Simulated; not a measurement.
# Photoemission of OH on a BN sheet in every 18 sites, part 3 of 5

Wanted: the XPS lines and the band structure of OH on a BN sheet in every 18 sites.

DFT, PBE, plane-wave PAW, default files, scalar-relativistic.

So far, gap on the path (eV): step 2 (the plain sheet) 4.67.

## 4. Bands, DOS and potential

The main run: bands along the zone's path, the projected DOS and the planar potential. The cell holds 9 small cells, so the bands are unfolded.

Contents of input.yaml:

```yaml
crystal:
  lattice:
    - [7.536, 0.0, 0.0]
    - [-3.768, 6.5263674429, 0.0]
    - [0.0, 0.0, 16.6427723984]
  atoms:
    - { symbol: H, position: [0.6282259092, 0.1312751313, 0.5794704603], spin: 0.3 }
    - { symbol: O, position: [0.4856685034, 0.0627968173, 0.5610448532], spin: 0.3 }
    - { symbol: "N", position: [0.5608433549, 0.1137260814, 0.4221901517], spin: 0.3 }
    - { symbol: B, position: [0.448179137, 0.8894501072, 0.4235176083], spin: 0.3 }
    - { symbol: B, position: [0.1162607722, 0.2245810338, 0.4209422457] }
    - { symbol: B, position: [0.7844072869, 0.2254581271, 0.4211530554], spin: 0.3 }
    - { symbol: "N", position: [0.5602291565, 0.7798219383, 0.4217335866], spin: 0.3 }
    - { symbol: B, position: [0.4482067185, 0.2251985112, 0.4229187511], spin: 0.3 }
    - { symbol: B, position: [0.1160830035, 0.8911638298, 0.4209387242] }
    - { symbol: B, position: [0.7823205803, 0.5578751738, 0.4212481617] }
    - { symbol: "N", position: [0.2267391706, 0.7797810194, 0.4204599134], spin: 0.3 }
    - { symbol: B, position: [0.7822203397, 0.8907787484, 0.4213654469] }
    - { symbol: "N", position: [0.8937778009, 0.4467629494, 0.4207469719], spin: 0.3 }
    - { symbol: "N", position: [0.8935745072, 0.7799793971, 0.420895468] }
    - { symbol: "N", position: [0.2269362619, 0.4466531642, 0.4211554079] }
    - { symbol: "N", position: [0.5601946052, 0.4467411337, 0.4216115677], spin: 0.3 }
    - { symbol: B, position: [0.449139658, 0.5578297539, 0.4216758667] }
    - { symbol: B, position: [0.1162905824, 0.5581512512, 0.4208164701] }
    - { symbol: "N", position: [0.2268167838, 0.113379231, 0.4205553758], spin: 0.3 }
    - { symbol: "N", position: [0.8937413297, 0.1134112343, 0.4210010405], spin: 0.3 }
magnetization:
  spin_polarized: true
kpoints:
  mp_grid: { grid: [6, 6, 1] }
scf:
  occupations: { method: fermi_dirac, width: 0.03 }
  n_extra_bands: 16
hamiltonian:
  xc: pbe
  pseudopotentials: { kind: paw }
output:
  forces: true
  write_potential: true
  volumetric_format: []
  efg: { contact_densities: true }
  dos:
    projected:
      site_lists:
        centre: [2, 1, 0, 7, 3, 5]
        next_shell: [15, 12, 6, 19, 18, 10, 9, 11, 8]
        far: [4, 16, 14, 13, 17]
    de: 0.05
    e_range: [-30, 12]
    method: { smearing: { sigma: 0.15, scheme: gaussian } }
  eigenstates:
    kpoints:
      - [0.0, 0.0, 0.0]
      - [-0.0625, -0.0625, 0.0]
      - [-0.125, -0.125, 0.0]
      - [-0.1875, -0.1875, 0.0]
      - [-0.25, -0.25, 0.0]
      - [-0.3125, -0.3125, 0.0]
      # [... 29 more points ...]
      - [0.125, -0.25, 0.0]
      - [0.0625, -0.125, 0.0]
    e_range: [-10.0, 5.0]
    unfold: { supercell_matrix: [[3, 0, 0], [0, 3, 0], [0, 0, 1]] }
efield:
  axis: 3
  dipole_correction: true
```

On the command line:

```bash
> dft run input.yaml --threads 8 --pin off --max-ram 12288MiB --backend cpu --events-out ev --progress --plain --runs-dir out
```

Numbers of over 12 decimals in the logs are rounded to 6 here.

What it wrote:

```text
[...]
Crystal: 20 atoms, lattice volume = 818.537 Å³
Basis set: ecut = 420 eV, 16075 PW (Γ), exchange–correlation on 108×108×240 points (8 copies of the dense FFT grid, shifted against one another)
Bands: 56, of which v1, the nominal top of the filled ones, is band 40 counted from 1 (39 counted from 0)
Symmetry: 1 space group operations
k-points: 20 of 36 (time reversal used)
[...]
Starting moments: Σ|m| = 3.6 μB on 12 of 20 sites
[...]
SCF iter   1: F=—  HF=-5478.345097 eV  |F-HF|=—  |Δ(HF+E_count)|=         —  Δρ=4.38e-2 (↑3.56e-2 ↓4.38e-2)  dr2=4.76e1  dr2_m=1.05e0  M=1.000 μB ∫|m|=1.278 μB  β_m=0.30  ethr=3.10e-3  p=-0.000 e·Å  D=-1.46e-7 V/Å  ΔV_dip=0.00 eV  dr2_dipole=1.60e-3  V_vac-E_F(+/−)=10.14/10.14 eV  ⟨swp⟩=9.6  Hψ=12758  notcnv=0  defer=46
[...]
SCF iter  16: F=-5462.331872 eV  HF=-5462.331872 eV  |F-HF|=7.06e-10  |Δ(HF+E_count)|=   4.70e-9  Δρ=4.62e-7 (↑2.21e-7 ↓4.62e-7)  dr2=1.44e-9  dr2_m=5.29e-10  M=1.000 μB ∫|m|=1.078 μB  ethr=3.67e-12  p=-0.141 e·Å  D=-3.12e-2 V/Å  ΔV_dip=0.52 eV  dr2_dipole=6.01e-12  V_vac-E_F(+/−)=5.88/5.36 eV  ⟨swp⟩=7.0  Hψ=13227  notcnv=0
SCF 1 converged in 16 iterations: F = -5462.331872 eV  dr2 = 1.44e-9
[...]
efield: sawtooth ramp at fractional position 0.9500 (kept from the solve that this one continues, or follows in the run), width 0.1000; the density the first Hamiltonian is built on has a dipole p = -0.141 e·Å; the dipole correction subtracts the counter field D = -3.12e-2 V/Å, which shifts the + side's vacuum level by +0.52 eV against the − side's; the planar-averaged density in the ramp window peaks in size at 7.5e-7 e/Å³
SCF converged after 16 iterations
Magnetization: 1.0000 μB (40.0000 up, 39.0000 down)
Absolute magnetization: 1.0787 μB (∫|ρ↑−ρ↓|, with the PAW one-centre terms)
[...]
Per-site moments (μB) at R_I (Å): [(-0.00365935, 0.404185), (0.261414, 0.404185), (0.114479, 0.601905), (-2.5708038235877973e-5, 0.596523), (-0.000193617, 0.597007), (0.00078698, 0.595800), (0.000610152, 0.596923), (0.000240557, 0.596241), (0.000337071, 0.597767), (0.00053058, 0.597938), (0.000779613, 0.596523), (0.000447412, 0.597634), (0.00375818, 0.595800), (0.00294394, 0.597938), (0.00298857, 0.597849), (0.00141808, 0.596500), (-0.000129001, 0.597631), (-0.000175614, 0.596661), (0.00155547, 0.596241), (0.00378158, 0.596001)]
Free energy (F): -5462.331872 eV
[...]
Internal energy: -5462.331872 eV  (E = F + TS)
E sigma→0 (E₀):  -5462.331872 eV
Entropy (-TS):   -0.000000 eV (-0.000 meV/atom)
Fermi energy:    -3.384141 eV
Dipole field:    D = -0.031172 V/Å  (p = -0.141005 e·Å, saw-weighted, corrected)
Work function:   Φ+ = 5.8801 eV   Φ− = 5.3613 eV
[...]
--- Forces (eV/Å), atoms counted from 1 ---
  atom   1  H     -0.00706175    -0.00391318    -0.00356673
  atom   2  O      0.00618545     0.00333925     0.00136877
  atom   3  N      0.00110749    -0.00068806    -0.00374088
  atom   4  B      0.00111365     0.00117001     0.00461304
  atom   5  B      0.00144166    -0.00106512    -0.00254985
  atom   6  B      0.00558865     0.00118269     0.00291524
  atom   7  N     -0.00210712    -0.00112414     0.00057651
  atom   8  B     -0.00419748     0.00101430     0.00541675
  atom   9  B     -0.00320560    -0.00059819     0.00120633
  atom  10  B      0.00116711    -0.00079123     0.00019132
  atom  11  N      0.00269312    -0.00209210    -0.00103088
  atom  12  B      0.00376119     0.00137307    -0.00041367
  atom  13  N     -0.00382234    -0.00063826    -0.00017531
  atom  14  N     -0.00016731    -0.00009777     0.00029755
  atom  15  N     -0.00051033     0.00170899     0.00154918
  atom  16  N      0.00036710     0.00266557    -0.00189702
  atom  17  B     -0.00049834    -0.00345596    -0.00205872
  atom  18  B      0.00057228     0.00071992    -0.00054387
  atom  19  N      0.00200197     0.00256033    -0.00119067
  atom  20  N     -0.00444018    -0.00127415    -0.00095617
  max |Σ_I F_I| component: 1.09e-5 eV/Å
[...]
atom   1  H  V_zz =    +4.138436   η = 0.1502   by run symmetry: allowed
            electrostatic potential = -29.783619 V   contact ρ = 3.094949 e/Å³   contact ρ_s (e/Å³): all electrons -0.070138, valence -0.070075
  atom   2  O  V_zz =   -20.486325   η = 0.4000   by run symmetry: allowed
[...]
atom   3  N  V_zz =    +1.938151   η = 0.0724   by run symmetry: allowed
[...]
atom   4  B  V_zz =    +2.854293   η = 0.1104   by run symmetry: allowed
[...]
atom   5  B  V_zz =    +2.775614   η = 0.0277   by run symmetry: allowed
[...]
atom   6  B  V_zz =    +2.761168   η = 0.0978   by run symmetry: allowed
[...]
atom   7  N  V_zz =    -0.426375   η = 0.1827   by run symmetry: allowed
[...]
atom   8  B  V_zz =    +2.838272   η = 0.1076   by run symmetry: allowed
[...]
atom   9  B  V_zz =    +2.804484   η = 0.0154   by run symmetry: allowed
[...]
atom  10  B  V_zz =    +2.791287   η = 0.0204   by run symmetry: allowed
[...]
atom  11  N  V_zz =    -0.496839   η = 0.1162   by run symmetry: allowed
[...]
atom  12  B  V_zz =    +2.790316   η = 0.0240   by run symmetry: allowed
[...]
atom  13  N  V_zz =    -0.236732   η = 0.3660   by run symmetry: allowed
[...]
atom  14  N  V_zz =    -0.259328   η = 0.0471   by run symmetry: allowed
[...]
atom  15  N  V_zz =    -0.280601   η = 0.0724   by run symmetry: allowed
[...]
atom  16  N  V_zz =    -0.363899   η = 0.2279   by run symmetry: allowed
[...]
atom  17  B  V_zz =    +2.780270   η = 0.0050   by run symmetry: allowed
[...]
atom  18  B  V_zz =    +2.776303   η = 0.0315   by run symmetry: allowed
[...]
atom  19  N  V_zz =    -0.443145   η = 0.1228   by run symmetry: allowed
[...]
atom  20  N  V_zz =    -0.238361   η = 0.3398   by run symmetry: allowed
[...]
--- Band table (eV; the first three rows and the last of 40) ---
  k-point 0 ↑: bands = [... 36 lower, -5.2169, -4.6097, -3.8341, -3.8232, 0.8182, 0.8972, 0.9321, 1.7500, ... 12 higher]
  k-point 1 ↑: bands = [... 36 lower, -5.2003, -4.6020, -3.9707, -3.9528, 0.9210, 0.9888, 1.0382, 1.8358, ... 12 higher]
  k-point 2 ↑: bands = [... 36 lower, -4.9823, -4.5730, -4.3486, -4.2463, 1.1849, 1.2407, 1.3233, 1.3867, ... 12 higher]
  k-point 19 ↓: bands = [... 36 lower, -4.8646, -4.7464, -4.0855, -2.8871, 1.0153, 1.5820, 1.6601, 1.6621, ... 12 higher]
```

It took 2.4 min on 8 threads of Arm Neoverse V2, shared host; peak memory 3.6 GiB.

This step gave:

```yaml
zero_of_energy: Fermi level
share_of_occupied_states_in_no_projected_shell: 0.0066 of the occupied states in the window
dos_at_the_fermi_level: 4.00e-4 states/eV/cell
```

A(k,E), total, spin up over k along the path and E. Zero: Fermi level.

Ten even steps from '0' (0.00 eV⁻¹) to '9' (2.01 eV⁻¹), each cell a mean:
```
453000000045554200000045555554
100000000000100000000000000011
000000000000000000000000000000
000000000000000000000000000000
000000000000000000000000000000
000000000000000000000000000000
000000000000000000000000000000
420000000000000000000000000124
244100000000000000000012235532
011410000013641000001344421100
000131000179799410002310000000
000012113651003553123100000000
000002344400000324741000000000
000000575200000054455421000000
000004346311111246111345520000
000033241344334422300000142000
000431400001221000310000004100
014114100000000000130000000420
541141000000000000022000000045
544410000000000000003200000025
222000000000000000000321124542
000000000000000000000035542000
```
Columns: k along the path (Å⁻¹) from 0 to 3.95; rows upwards: E (eV) from -9.7 to 4.7.

A(k,E), total, spin dn over k along the path and E. Zero: Fermi level.

Ten even steps from '0' (0.00 eV⁻¹) to '9' (1.94 eV⁻¹), each cell a mean:
```
553000000045554200000045555555
100000000000000000000000000011
000000000000000000000000000000
000000000000000000000000000000
000000000000000000000000000000
000000000000000000000000000000
110000000000000000000000000111
210000000000000000000000000022
454100000000110000000011234544
002400000013641000000245431000
000141000179789410002410000000
000024103651003553124000000000
000001444400000324851000000000
000001585200000164455422100000
000004347311001257111345520000
000033141355455412300000142000
000431400001110000310000004200
014114100000000000130000000420
551141000000000000022000000045
544510000000000000003200000025
222000000000000000000321124542
000000000000000000000035542000
```
Columns: k along the path (Å⁻¹) from 0 to 3.95; rows upwards: E (eV) from -9.7 to 4.7.

Peaks of A(k,E) at the labelled points: for each region the eleven nearest the zero at most, each over 6 % of that point's highest, less those above the energy where the solved bands run out; weight and spread sum the levels within three half widths or 0.3 eV, so near peaks share levels. Peaks of the spectral function:

```
point  weight on  E (eV)  A (1/eV)  weight near the peak  rms spread of levels (eV)
    K      total   -8.34     4.415                 1.996                      0.006
    K      total   -7.64     4.265                 2.002                      0.055
    K      total      -5     0.276                 0.204                      0.199
    K      total   -4.62     0.275                 0.204                      0.199
    K      total   -1.88     0.267                 0.091                      0.014
    K      total   -0.44     3.422                 2.005                      0.118
    K      total    0.56     0.464                 0.173                          0
    K      total    4.26     3.928                 1.989                      0.042
    Γ      total   -5.72     3.467                 1.853                      0.057
    Γ      total   -5.02     0.549                 0.258                      0.195
    Γ      total   -1.84     8.591                 4.071                      0.013
    Γ      total    4.32      3.88                 1.904                      0.036
    M      total   -9.34     4.223                 1.993                      0.006
    M      total    -4.6     4.444                 2.166                      0.056
    M      total   -2.64     0.326                  0.11                      0.015
    M      total   -1.36     3.378                 2.039                      0.152
    M      total     0.5     0.309                 0.125                          0
    M      total    4.38     4.178                 1.976                      0.009
```

The DOS has structure finer than the step of the table below, so its rows give means over 1 eV, whole bins alone (the curve runs from -20.5 to 7.22 eV). Peaks (eV: height): total -5.1: 11.9, -4.7: 12.4, 4.5: 11.1, 7.0: 12.7; N 2p -5.1: 6.59, -4.4: 7.45, -3.7: 5.82, -2.7: 5.67; B 2p -15.1: 3.80, -4.7: 3.49, 4.4: 8.31, 5.1: 4.29; O 2p -5.0: 1.43, -1.2: 2.58, -0.7: 2.74, 0.5: 2.66; B 2s -17.9: 1.21, -17.0: 0.900, -9.0: 1.16, -7.3: 0.987.

The DOS by E, zero at the Fermi level; means over each step; 7 of 8 lines; values in states/eV/cell:

```
E (eV)   total     N 2p     B 2p     O 2p     B 2s     N 2s     O 2s
   -19   0.653  0.00349   0.0187   0.0178   0.0209   0.0291    0.464
   -18    2.61   0.0412    0.216   0.0197    0.677     1.05    0.473
   -17    4.53    0.161    0.856   0.0269    0.804     1.92    0.580
   -16    4.74    0.201     1.45  0.00264    0.549     2.45   0.0278
   -15    7.10    0.107     2.59  0.00202    0.314     4.01   0.0101
   -14   0.362  0.00120    0.141   8.3e-5  0.00280    0.213   2.9e-4
   -13       0        0        0        0        0        0        0
   -12       0        0        0        0        0        0        0
   -11       0        0        0        0        0        0        0
   -10  0.0257   0.0176  0.00205   2.4e-5  0.00556   2.4e-4        0
    -9    5.07     3.34    0.706  0.00464    0.884   0.0846   4.1e-5
    -8    4.56     2.92    0.795  0.00463    0.618    0.181   1.0e-4
    -7    4.22     2.74    0.660  0.00669    0.620    0.163   3.1e-4
    -6    5.44     3.38     1.21    0.129    0.497    0.139  0.00600
    -5    10.3     5.71     2.71     1.00    0.344    0.100    0.140
    -4    9.09     5.60     2.48    0.513    0.196   0.0670   0.0846
    -3    7.12     4.70     1.82    0.425   0.0808   0.0356   0.0135
    -2    6.46     4.49     1.33    0.585   0.0112  0.00656  0.00503
    -1    6.44     3.97    0.508     1.90   4.1e-4  0.00244  0.00238
     0   0.731    0.298   0.0231    0.397   3.2e-4  0.00235   7.8e-4
     1   0.535    0.105   0.0206    0.397   3.6e-4  0.00261   8.5e-4
     2       0        0        0        0        0        0        0
     3       0        0        0        0        0        0        0
     4    2.58    0.171     1.98   0.0156   0.0439   0.0287  0.00441
     5    7.92    0.782     4.37   0.0829    0.152    0.153   0.0389
     6    8.00    0.778     2.49   0.0498    0.164    0.204   0.0248
```

Sums over each group's atoms; a table of it gives point samples, which can step over narrow peaks. DOS of the group against E, zero at the Fermi level; 7 of 15 lines; values in states/eV:

```
E (eV)  next shell: N 2p  far: N 2p  centre: O 2p  centre: N 2p  next shell: B 2p  far: B 2p  centre: B 2p
   -20                 0          0             0             0                 0          0             0
   -19            6.9e-5     7.3e-6        8.4e-4        8.8e-5            1.3e-4     1.0e-4        6.5e-4
   -18            0.0187    0.00619       0.00811       0.00329            0.0478     0.0496        0.0505
   -17             0.110     0.0387        0.0191        0.0202             0.293      0.295         0.293
   -16             0.155     0.0531       0.00278        0.0277             0.521      0.530         0.544
   -15            0.0801     0.0248       0.00233        0.0150              1.20       1.17          1.05
   -14                 0          0             0             0            7.5e-5     7.5e-5        7.3e-5
   -13                 0          0             0             0                 0          0             0
   -12                 0          0             0             0                 0          0             0
   -11                 0          0             0             0                 0          0             0
   -10            5.4e-6     1.7e-6             0        1.0e-6                 0          0             0
    -9              2.55      0.829       0.00515         0.480             0.223      0.230         0.241
    -8              1.37      0.465       0.00340         0.240             0.184      0.177         0.180
    -7              1.25      0.434       0.00480         0.203             0.158      0.150         0.161
    -6              1.95      0.587        0.0369         0.377             0.326      0.305         0.363
    -5              4.25       1.39          1.31         0.676             0.939      0.952         0.957
    -4              3.08       1.21         0.544         0.603             0.785      0.826         0.689
    -3              2.98      0.920         0.340         0.424             0.605      0.610         0.539
    -2              3.35      0.984         0.465         0.401             0.492      0.476         0.468
    -1              2.97      0.939          1.91         0.587             0.173      0.160         0.186
     0            7.3e-4     1.2e-4       0.00630       0.00132            9.8e-5     2.8e-5        2.1e-4
     1            5.0e-5     2.8e-5       0.00115        2.5e-4            1.4e-5     5.4e-6        3.7e-5
     2                 0          0             0             0                 0          0             0
     3                 0          0             0             0                 0          0             0
     4           0.00813    0.00227       0.00199       0.00228            0.0953     0.0837        0.0828
     5             0.438      0.157        0.0796        0.0776              1.08       1.14          1.06
     6             0.647      0.258        0.0374         0.127              1.01       1.10          1.02
     7             0.814      0.255        0.0650        0.0967              1.04      0.993          1.01
```

Simulated valence spectra by photon energy, shown to 13 eV, since a deeper line would dwarf them at some energies; the 100 % can be that line's tail at the edge; this run's widths, added to any smearing of the DOS itself: Gaussian 0.15 eV, Lorentzian 0.2 eV. The intensity by binding energy, zero at the Fermi level; values in % of the maximum within 13 eV:

```
binding energy (eV)  21.2 eV  150 eV  600 eV  1486.7 eV  8047.8 eV
               -1.0     1.18    1.35    1.12      0.886      0.648
               -0.5     1.87    2.18    1.71       1.25      0.789
                0.0     4.08    4.93    3.62       2.35       1.11
                0.5     29.0    38.4    26.6       15.1       4.04
                1.0     62.5    78.8    54.2       30.8       8.16
                1.5     65.5    69.3    47.4       27.2       7.84
                2.0     62.3    58.0    40.1       24.2       8.98
                2.5     62.7    56.8    41.0       26.9       13.2
                3.0     62.7    55.5    41.4       28.8       16.7
                3.5     68.6    59.9    49.2       39.4       29.7
                4.0     74.3    69.4    63.2       56.8       51.3
                4.5     99.7    99.0    97.6       94.3       92.2
                5.0     91.6    95.6    99.0       98.8       98.6
                5.5     67.0    65.7    64.9       61.7       56.6
                6.0     45.5    44.8    50.1       52.1       51.0
                6.5     35.2    35.7    42.1       44.9       44.3
                7.0     33.0    35.6    45.7       51.3       53.2
                7.5     32.1    35.5    46.8       53.4       56.0
                8.0     34.0    36.7    47.8       54.2       56.7
                8.5     57.1    57.3    67.0       70.9       68.7
                9.0     45.0    47.7    56.7       59.7       56.4
                9.5     11.4    12.4    15.2       16.2       15.6
               10.0     2.31    2.73    3.85       4.56       4.97
               10.5     1.24    1.67    2.74       3.51       4.11
               11.0    0.833    1.33    2.53       3.44       4.21
               11.5        -    1.23    2.68       3.80       4.80
               12.0        -    1.27    3.13       4.59       5.91
               12.5        -    1.47    3.99       5.99       7.83
```

(Part 3 of 5 ends here.)

[Logs are printed without paths, hosts, clocks, repeated set-up lines and the standing remarks that a program may print on its own settings, such as how far it seeks lower states.]

[Hosts, paths, dates, database ids (printed as entryN), source tags and the programs' standing remarks are cut or masked in the printed files.]

[Maps of the electrostatic potential energy from the program leave out the sawtooth potential of an applied field or a dipole correction, so their vacuum need not be flat; work functions include it.]
